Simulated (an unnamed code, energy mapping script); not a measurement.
**EuZn2Sb2: exchange couplings from total energies**

Aim: the exchange couplings of EuZn2Sb2 from the energies of a few collinear orders, and the ordering temperature that they give.

Calculated with the unnamed code; LDA with U = 1.98 eV on Eu f, ortho-atomic projectors; plane waves, U on orthogonalised atomic orbitals unless named otherwise, collinear spin, no spin–orbit coupling.

Report form: the programs' logs are mostly left out.

## Step 1: The structure

Symmetry: P-3m1, No. 164, trigonal system. The conventional cell has a = 4.511 Å, b = 4.511 Å, c = 7.523 Å, α = 90.00°, β = 90.00°, γ = 120.00°. Nearest to Eu lie 6 Sb at 3.29 Å. Zn has 4 Sb at 2.70 to 2.79 Å nearest. Nearest to Sb lie 4 Zn at 2.70 to 2.79 Å and 3 Eu at 3.29 Å. Farther neighbours are not listed.

The cell comes from a database of computed structures, and need not be the one that the compound takes in experiment.

A Hubbard U penalises fractional filling of the shell. It raises the cost of virtual hops to the neighbours, so couplings that rest on such hops usually weaken.

## Step 2: A first run with parallel moments

One run in the crystal's own cell, under LDA with U = 4.8 eV on Eu f, ortho-atomic projectors, shows which elements keep a moment. Transition or f elements with 0.3 μB or more enter the spin model; moments induced on other atoms do not.

input.yaml reads:

```yaml
crystal:
  lattice:
    - [4.510865259, 0.0, 0.0]
    - [-2.25543263, 3.906523907, 0.0]
    - [0.0, 0.0, 7.52254615]
  atoms:
    - { symbol: Eu, position: [0.0, 0.0, 0.0], spin: 7.0 }
    - { symbol: Zn, position: [0.666666667, 0.333333333, 0.36150299] }
    - { symbol: Zn, position: [0.333333333, 0.666666667, 0.63849701] }
    - { symbol: Sb, position: [0.666666667, 0.333333333, 0.73257433] }
    - { symbol: Sb, position: [0.333333333, 0.666666667, 0.26742567] }
magnetization:
  spin_polarized: true
kpoints:
  mp_grid: { grid: [8, 8, 4] }
hamiltonian:
  xc: lda
  hubbard:
    sites: [{ species: Eu, l: f, u_eff: 4.8 }]
    projectors: ortho-atomic
scf:
  occupations: { method: fermi_dirac, width: 0.1 }
output:
  eigenvalues: true
```

Started as:

```bash
$ dft run input.yaml --threads 4 --pin off --max-ram 8192MiB --backend cpu --events-out ev --progress --plain --runs-dir out
```

Wall time 29 s (4 threads of Intel Xeon at 2.70GHz, shared host); peak memory 0.75 GiB; 96 s of CPU time.

Spin moment in the sphere by atom:

| atom | spin moment in the sphere (μB) |
| --- | --- |
| Eu1 | 6.93 |
| Zn2 | -0.01 |
| Zn3 | -0.01 |
| Sb4 | -0.02 |
| Sb5 | -0.02 |

The run ends ferromagnetic; Eu carries the moments.

## Step 3: A run to fix the orbital filling

A corrected shell can settle in several orbital fillings. One parallel run, with an occupation width a fifth wider than the orders use, therefore is to supply the occupation matrices. All orders start from them.

input.yaml, the sections that differ from step 2:

```yaml
kpoints:
  mp_grid: { grid: [7, 7, 4] }
hamiltonian:
  xc: lda
  hubbard:
    sites: [{ species: Eu, l: f, u_eff: 1.98 }]
    projectors: ortho-atomic
scf:
  occupations: { method: fermi_dirac, width: 0.12 }
# crystal, magnetization, output: as in step 2
```

Elapsed: 17 s, on 4 threads; peak memory 0.73 GiB; 54 s of CPU time.

This step gave:

| Quantity | Value |
| --- | --- |
| final state | ferromagnetic |
| electrons in the corrected shells | 6.911 e |
| largest moment | 6.872 μB |

## Step 4: Run 1 (parallel; cell A, 10 atoms)

Each cell gets its own parallel run on the same mesh, so that most of the mesh error cancels in the differences.

input.yaml reads:

```yaml
crystal:
  lattice:
    - [-4.510865259, 0.0, 0.0]
    - [-1.0e-09, 7.813047814, 0.0]
    - [2.25543263, -3.906523907, -7.52254615]
  atoms:
    - { symbol: Eu, position: [0.0, 0.0, 0.0], spin: 7.0 }
    - { symbol: Eu, position: [0.5, 0.5, 0.0], spin: 7.0 }
    - { symbol: Zn, position: [0.319248504, 0.985915171, 0.63849701] }
    - { symbol: Zn, position: [0.819248505, 0.485915172, 0.63849701] }
    - { symbol: Zn, position: [0.680751495, 0.014084828, 0.36150299] }
    - { symbol: Zn, position: [0.180751495, 0.514084828, 0.36150299] }
    - { symbol: Sb, position: [0.133712834, 0.800379501, 0.26742567] }
    - { symbol: Sb, position: [0.633712835, 0.300379502, 0.26742567] }
    - { symbol: Sb, position: [0.866287165, 0.199620498, 0.73257433] }
    - { symbol: Sb, position: [0.366287165, 0.699620498, 0.73257433] }
magnetization:
  spin_polarized: true
kpoints:
  mp_grid: { grid: [6, 4, 6] }
hamiltonian:
  xc: lda
  hubbard:
    sites:
      - { species: Eu, l: f, u_eff: 1.98 }
      - { site: 0, l: f, u_eff: 1.98, starting_ns: [{ spin: up, occupation_matrix: eu1_major }, { spin: down, occupation_matrix: eu1_minor }] }
      - { site: 1, l: f, u_eff: 1.98, starting_ns: [{ spin: up, occupation_matrix: eu1_major }, { spin: down, occupation_matrix: eu1_minor }] }
    projectors: ortho-atomic
    occupation_matrices:
      eu1_major:
        matrix:
          - [0.989, 0.0, 0.0, 0.0, 0.0, 0.0, 0.004]
          - [0.0, 0.985, 0.0, 0.0, -0.005, 0.0, 0.0]
          - [0.0, 0.0, 0.985, -0.005, 0.0, 0.0, 0.0]
          - [0.0, 0.0, -0.005, 0.982, 0.0, 0.0, 0.0]
          - [0.0, -0.005, 0.0, 0.0, 0.982, 0.0, 0.0]
          - [0.0, 0.0, 0.0, 0.0, 0.0, 0.991, 0.0]
          - [0.004, 0.0, 0.0, 0.0, 0.0, 0.0, 0.984]
      eu1_minor:
        matrix:
          - [0.002, 0.0, 0.0, 0.0, 0.0, 0.0, -0.001]
          - [0.0, 0.002, 0.0, 0.0, 0.0, 0.0, 0.0]
          - [0.0, 0.0, 0.002, 0.0, 0.0, 0.0, 0.0]
          - [0.0, 0.0, 0.0, 0.003, 0.0, 0.0, 0.0]
          - [0.0, 0.0, 0.0, 0.0, 0.003, 0.0, 0.0]
          - [0.0, 0.0, 0.0, 0.0, 0.0, 0.001, 0.0]
          - [-0.001, 0.0, 0.0, 0.0, 0.0, 0.0, 0.002]
scf:
  occupations: { method: fermi_dirac, width: 0.1 }
output:
  eigenvalues: true
  write_density: true
  write_potential: true
  elf: true
  volumetric_format: npy
```

The job ended after 1.7 min (4 threads; peak memory 2.2 GiB).

Spin moment in the sphere by atom:

| atom | spin moment in the sphere (μB) |
| --- | --- |
| Eu1 | 6.88 |
| Eu2 | 6.88 |
| Zn3 | -0.01 |
| Zn4 | -0.01 |
| Zn5 | -0.01 |
| Zn6 | -0.01 |
| Sb7 | -0.02 |
| Sb8 | -0.02 |
| Sb9 | -0.02 |
| Sb10 | -0.02 |

The run ends ferromagnetic.

Spin density in the ac plane at fractional y = 0.000, with atoms of Eu and Zn within 0.2 Å of it.

Values in e/Å³, 24 rows by 14 columns, each cell a mean:
```
 9  3  0  0  0  0  0  0  0  0  0  0  3  8
 1  1  0  0  0  0  0  0  0  0  0  0  1  2
 0  0  0  0  0  0  0  0  0  0  0  0  0  0
 0  0  0  0  0  0  0  0  0  0  0  0  0  0
 0  0  0  0  0  0  0  0  0  0  0  0  0  0
 0  0  0  0  0  0  0  0  0  0  0  0  0  0
 0  0  0  0  0  0  0  0  0  0  0  0  0  0
 0  0  0  0  0  0  0  0  0  0  0  0  0  0
 0  0  0  0  0  0  0  0  0  0  0  0  0  0
 0  0  0  0  0  0  0  0  0  0  0  0  0  0
 0  0  0  0  0  0  0  0  0  0  0  0  0  0
 0  0  0  0  0  0  0  0  0  0  0  0  0  0
 0  0  0  0  0  0  0  0  0  0  0  0  0  0
 0  0  0  0  0  0  0  0  0  0  0  0  0  0
 0  0  0  0  0  0  0  0  0  0  0  0  0  0
 0  0  0  0  0  0  0  0  0  0  0  0  0  0
 0  0  0  0  0  0  0  0  0  0  0  0  0  0
 0  0  0  0  0  0  0  0  0  0  0  0  0  0
 0  0  0  0  0  0  0  0  0  0  0  0  0  0
 0  0  0  0  0  0  0  0  0  0  0  0  0  0
 0  0  0  0  0  0  0  0  0  0  0  0  0  0
 1  1  0  0  0  0  0  0  0  0  0  0  0  0
 5  4  1  0  0  0  0  0  0  0  0  0  1  3
15  7  1  0  0  0  0  0  0  0  0  0  2  9
```
Columns run along a (4.5 Å), rows up along c (8.8 Å). Atoms in or near the plane, at fractional coordinates: Eu at (0.00, 0.00), Zn at (0.32, 0.64), Zn at (0.68, 0.36).

ELF in the ac plane at fractional y = 0.000, with atoms of Eu and Zn within 0.2 Å of it. It is the smooth field of the valence electrons, not physical close to the nuclei.

Values, 24 rows by 14 columns, each cell a mean:
```
0.36 0.69 0.73 0.37 0.10 0.07 0.12 0.12 0.07 0.08 0.31 0.70 0.74 0.43
0.76 0.70 0.47 0.14 0.06 0.11 0.16 0.14 0.08 0.07 0.24 0.61 0.75 0.76
0.51 0.33 0.13 0.06 0.10 0.18 0.21 0.18 0.10 0.06 0.11 0.33 0.52 0.58
0.13 0.08 0.07 0.12 0.19 0.24 0.25 0.22 0.15 0.08 0.06 0.10 0.15 0.17
0.13 0.14 0.17 0.22 0.24 0.25 0.25 0.24 0.22 0.17 0.14 0.13 0.13 0.13
0.33 0.30 0.27 0.23 0.21 0.21 0.21 0.22 0.26 0.30 0.32 0.35 0.36 0.35
0.44 0.34 0.23 0.19 0.13 0.10 0.16 0.20 0.26 0.38 0.46 0.49 0.50 0.49
0.44 0.28 0.19 0.07 0.01 0.01 0.07 0.19 0.27 0.43 0.51 0.51 0.51 0.51
0.38 0.23 0.15 0.02 0.00 0.00 0.08 0.20 0.30 0.46 0.50 0.50 0.50 0.49
0.31 0.21 0.16 0.06 0.03 0.07 0.16 0.21 0.33 0.44 0.48 0.49 0.48 0.43
0.26 0.20 0.19 0.17 0.16 0.18 0.19 0.23 0.30 0.37 0.41 0.42 0.39 0.33
0.22 0.22 0.21 0.21 0.21 0.21 0.22 0.22 0.24 0.27 0.27 0.27 0.26 0.24
0.25 0.30 0.35 0.36 0.35 0.31 0.25 0.22 0.19 0.19 0.19 0.19 0.19 0.21
0.34 0.42 0.46 0.47 0.45 0.38 0.28 0.20 0.17 0.11 0.09 0.14 0.19 0.22
0.42 0.49 0.50 0.50 0.49 0.41 0.25 0.18 0.06 0.01 0.01 0.07 0.19 0.25
0.48 0.51 0.50 0.51 0.50 0.39 0.23 0.15 0.02 0.00 0.01 0.09 0.20 0.30
0.48 0.51 0.51 0.51 0.47 0.35 0.22 0.17 0.07 0.04 0.08 0.18 0.24 0.37
0.42 0.45 0.45 0.43 0.38 0.31 0.23 0.21 0.19 0.19 0.20 0.22 0.29 0.36
0.21 0.22 0.22 0.22 0.22 0.24 0.25 0.23 0.22 0.23 0.23 0.24 0.23 0.21
0.09 0.10 0.09 0.07 0.09 0.13 0.20 0.25 0.26 0.24 0.21 0.14 0.09 0.08
0.35 0.37 0.29 0.13 0.06 0.07 0.15 0.21 0.23 0.18 0.11 0.06 0.10 0.22
0.73 0.73 0.64 0.36 0.11 0.06 0.11 0.17 0.17 0.11 0.06 0.14 0.41 0.64
0.59 0.70 0.77 0.54 0.18 0.06 0.10 0.14 0.12 0.07 0.10 0.43 0.71 0.73
0.05 0.47 0.77 0.55 0.17 0.06 0.09 0.12 0.08 0.07 0.23 0.65 0.74 0.34
```
Columns run along a (4.5 Å), rows up along c (8.8 Å). Atoms in or near the plane, at fractional coordinates: Eu at (0.00, 0.00), Zn at (0.32, 0.64), Zn at (0.68, 0.36).

## Step 5: Run 2 (compensated +−; cell A, 10 atoms)

This order reverses 4 of the 6 neighbours at 4.51 Å, counted for an average magnetic atom.

input.yaml, as its differences from that of step 4:

```diff
@@ -7,3 +7,3 @@
     - { symbol: Eu, position: [0.0, 0.0, 0.0], spin: 7.0 }
-    - { symbol: Eu, position: [0.5, 0.5, 0.0], spin: 7.0 }
+    - { symbol: Eu, position: [0.5, 0.5, 0.0], spin: -7.0 }
     - { symbol: Zn, position: [0.319248504, 0.985915171, 0.63849701] }
@@ -26,3 +26,3 @@
       - { site: 0, l: f, u_eff: 1.98, starting_ns: [{ spin: up, occupation_matrix: eu1_major }, { spin: down, occupation_matrix: eu1_minor }] }
-      - { site: 1, l: f, u_eff: 1.98, starting_ns: [{ spin: up, occupation_matrix: eu1_major }, { spin: down, occupation_matrix: eu1_minor }] }
+      - { site: 1, l: f, u_eff: 1.98, starting_ns: [{ spin: up, occupation_matrix: eu1_minor }, { spin: down, occupation_matrix: eu1_major }] }
     projectors: ortho-atomic
```

It took 1.7 min on 4 threads; peak memory 2.3 GiB; 6.6 min of CPU time.

Spin moment in the sphere by atom:

| atom | spin moment in the sphere (μB) |
| --- | --- |
| Eu1 | 6.88 |
| Eu2 | -6.88 |
| Zn3 | 0.00 |
| Zn4 | 0.00 |
| Zn5 | 0.00 |
| Zn6 | 0.00 |
| Sb7 | 0.01 |
| Sb8 | -0.01 |
| Sb9 | 0.01 |
| Sb10 | -0.01 |

The run ends antiferromagnetic, 6.71 meV a magnetic atom above the parallel order of its cell (energies taken at zero occupation width, not the printed F).

Spin density in the ac plane at fractional y = 0.000, with atoms of Eu and Zn within 0.2 Å of it.

Ten even steps from '_' (0 e/Å³) to '@' (15 e/Å³), each cell a mean:
```
**::____________________..++
..________________________..
____________________________
____________________________
____________________________
____________________________
____________________________
____________________________
____________________________
____________________________
____________________________
____________________________
____________________________
____________________________
____________________________
____________________________
____________________________
____________________________
____________________________
____________________________
____________________________
____________________________
--::______________________..
@@==____________________..**
```
Columns run along a (4.5 Å), rows up along c (8.8 Å). Atoms in or near the plane, at fractional coordinates: Eu at (0.00, 0.00), Zn at (0.32, 0.64), Zn at (0.68, 0.36).

ELF in the ac plane at fractional y = 0.000, with atoms of Eu and Zn within 0.2 Å of it. It is the smooth field of the valence electrons, not physical close to the nuclei.

Ten even steps from '_' (0.00) to '@' (0.77), each cell a mean:
```
==%%@@==..__....____--@@@@++
@@@@**..__..::..____--##@@@@
**==..__..::::::..__..==**##
....__..::----::....__....::
....::::--------::::........
==----::::::::::----========
++==::::....::::--==++******
++--::________::--++********
==--..______..::--++********
==::::______::::==++******++
--::::::::::::::--==++++++==
::::::::::::::::------------
----======----::::::::::::::
==++++**++==--::::......::::
++********++--::________::--
**********++::..______..::--
**********==::::____..::--==
++++++++====::::::::::::--==
::::::::::------::::----::::
......__....::------::....__
====--..____..::::::..__..::
@@@@%%==..__..::::..__..++%%
##@@@@**::__......__..++@@@@
__**@@##::__......__::%%@@==
```
Columns run along a (4.5 Å), rows up along c (8.8 Å). Atoms in or near the plane, at fractional coordinates: Eu at (0.00, 0.00), Zn at (0.32, 0.64), Zn at (0.68, 0.36).

## Step 6: A changed input

The input is changed once more, to see how this run answers a poor choice.

input.yaml, as its differences from that of step 5:

```diff
@@ -8,3 +8,3 @@
     - { symbol: Eu, position: [0.5, 0.5, 0.0], spin: -7.0 }
-    - { symbol: Zn, position: [0.319248504, 0.985915171, 0.63849701] }
+    - { symbol: Zn, position: [0.56720675, 0.3003795, 0.26742567] }
     - { symbol: Zn, position: [0.819248505, 0.485915172, 0.63849701] }
@@ -49,7 +49,4 @@
   occupations: { method: fermi_dirac, width: 0.1 }
+  max_iter: 100
 output:
   eigenvalues: true
-  write_density: true
-  write_potential: true
-  elf: true
-  volumetric_format: npy
```

It took 4 min on 4 threads; peak memory 3.2 GiB.

The run was stopped unfinished when the time set aside for it ran out, so what it printed is not taken as a result.

## Step 7: Run 3 (parallel; cell B, 15 atoms)

A new cell needs its own zero of energy.

input.yaml reads:

```yaml
crystal:
  lattice:
    - [-4.510865259, 0.0, 0.0]
    - [2.25543263, -3.906523907, -7.52254615]
    - [1.0e-09, -7.813047814, 7.52254615]
  atoms:
    - { symbol: Eu, position: [0.333333333, 0.666666667, 0.666666667], spin: 7.0 }
    - { symbol: Eu, position: [0.666666667, 0.333333333, 0.333333333], spin: 7.0 }
    - { symbol: Eu, position: [0.0, 0.0, 0.0], spin: 7.0 }
    - { symbol: Zn, position: [0.657276781, 0.314553562, 0.676056552] }
    - { symbol: Zn, position: [0.990610114, 0.981220229, 0.342723219] }
    - { symbol: Zn, position: [0.323943447, 0.647886896, 0.009389886] }
    - { symbol: Zn, position: [0.009389886, 0.018779771, 0.657276781] }
    - { symbol: Zn, position: [0.342723219, 0.685446438, 0.323943448] }
    - { symbol: Zn, position: [0.676056553, 0.352113104, 0.990610114] }
    - { symbol: Sb, position: [0.533586334, 0.067172669, 0.799746999] }
    - { symbol: Sb, position: [0.866919667, 0.733839336, 0.466413666] }
    - { symbol: Sb, position: [0.200253001, 0.400506002, 0.133080332] }
    - { symbol: Sb, position: [0.133080333, 0.266160664, 0.533586334] }
    - { symbol: Sb, position: [0.466413666, 0.932827331, 0.200253001] }
    - { symbol: Sb, position: [0.799746999, 0.599493998, 0.866919668] }
magnetization:
  spin_polarized: true
kpoints:
  mp_grid: { grid: [6, 6, 3] }
hamiltonian:
  xc: lda
  hubbard:
    sites:
      - { species: Eu, l: f, u_eff: 1.98 }
      - { site: 0, l: f, u_eff: 1.98, starting_ns: [{ spin: up, occupation_matrix: eu1_major }, { spin: down, occupation_matrix: eu1_minor }] }
      - { site: 1, l: f, u_eff: 1.98, starting_ns: [{ spin: up, occupation_matrix: eu1_major }, { spin: down, occupation_matrix: eu1_minor }] }
      - { site: 2, l: f, u_eff: 1.98, starting_ns: [{ spin: up, occupation_matrix: eu1_major }, { spin: down, occupation_matrix: eu1_minor }] }
    projectors: ortho-atomic
    occupation_matrices:
      eu1_major:
        matrix:
          - [0.989, 0.0, 0.0, 0.0, 0.0, 0.0, 0.004]
          - [0.0, 0.985, 0.0, 0.0, -0.005, 0.0, 0.0]
          - [0.0, 0.0, 0.985, -0.005, 0.0, 0.0, 0.0]
          - [0.0, 0.0, -0.005, 0.982, 0.0, 0.0, 0.0]
          - [0.0, -0.005, 0.0, 0.0, 0.982, 0.0, 0.0]
          - [0.0, 0.0, 0.0, 0.0, 0.0, 0.991, 0.0]
          - [0.004, 0.0, 0.0, 0.0, 0.0, 0.0, 0.984]
      eu1_minor:
        matrix:
          - [0.002, 0.0, 0.0, 0.0, 0.0, 0.0, -0.001]
          - [0.0, 0.002, 0.0, 0.0, 0.0, 0.0, 0.0]
          - [0.0, 0.0, 0.002, 0.0, 0.0, 0.0, 0.0]
          - [0.0, 0.0, 0.0, 0.003, 0.0, 0.0, 0.0]
          - [0.0, 0.0, 0.0, 0.0, 0.003, 0.0, 0.0]
          - [0.0, 0.0, 0.0, 0.0, 0.0, 0.001, 0.0]
          - [-0.001, 0.0, 0.0, 0.0, 0.0, 0.0, 0.002]
scf:
  occupations: { method: fermi_dirac, width: 0.1 }
output:
  eigenvalues: true
```

Run time: 2.8 min. Hardware: 4 threads; peak memory 3.6 GiB.

The run ends ferromagnetic. For each magnetic atom its energy differs from the parallel run of the first cell by 4.72 meV, an error that one common reference would have brought in.

## Step 8: Run 4 (uncompensated ++−; cell B, 15 atoms)

This order reverses 2.67 of the 6 neighbours at 4.51 Å, counted for an average magnetic atom.

input.yaml, as its differences from that of step 7:

```diff
@@ -8,3 +8,3 @@
     - { symbol: Eu, position: [0.666666667, 0.333333333, 0.333333333], spin: 7.0 }
-    - { symbol: Eu, position: [0.0, 0.0, 0.0], spin: 7.0 }
+    - { symbol: Eu, position: [0.0, 0.0, 0.0], spin: -7.0 }
     - { symbol: Zn, position: [0.657276781, 0.314553562, 0.676056552] }
@@ -32,3 +32,3 @@
       - { site: 1, l: f, u_eff: 1.98, starting_ns: [{ spin: up, occupation_matrix: eu1_major }, { spin: down, occupation_matrix: eu1_minor }] }
-      - { site: 2, l: f, u_eff: 1.98, starting_ns: [{ spin: up, occupation_matrix: eu1_major }, { spin: down, occupation_matrix: eu1_minor }] }
+      - { site: 2, l: f, u_eff: 1.98, starting_ns: [{ spin: up, occupation_matrix: eu1_minor }, { spin: down, occupation_matrix: eu1_major }] }
     projectors: ortho-atomic
```

The job ended after 3 min (4 threads; peak memory 3.8 GiB; 11 min of CPU time).

The run ends ferrimagnetic, 4.66 meV a magnetic atom above the parallel order of its cell (energies taken at zero occupation width, not the printed F).

(Continued in part 2 of 2.)

[Logs and program files are shortened in this print: banners, set-up blocks, solver, clock and traceback lines can be left out without a mark of their own.]

[Logs are printed without paths, hosts, clocks, repeated set-up lines and the standing remarks that a program may print on its own settings, such as how far it seeks lower states.]

[Hosts, paths, dates, database ids (printed as entryN), source tags and the programs' standing remarks are cut or masked in the printed files.]

[Where a cell is said to come from a database of computed structures, the database is the Materials Project.]
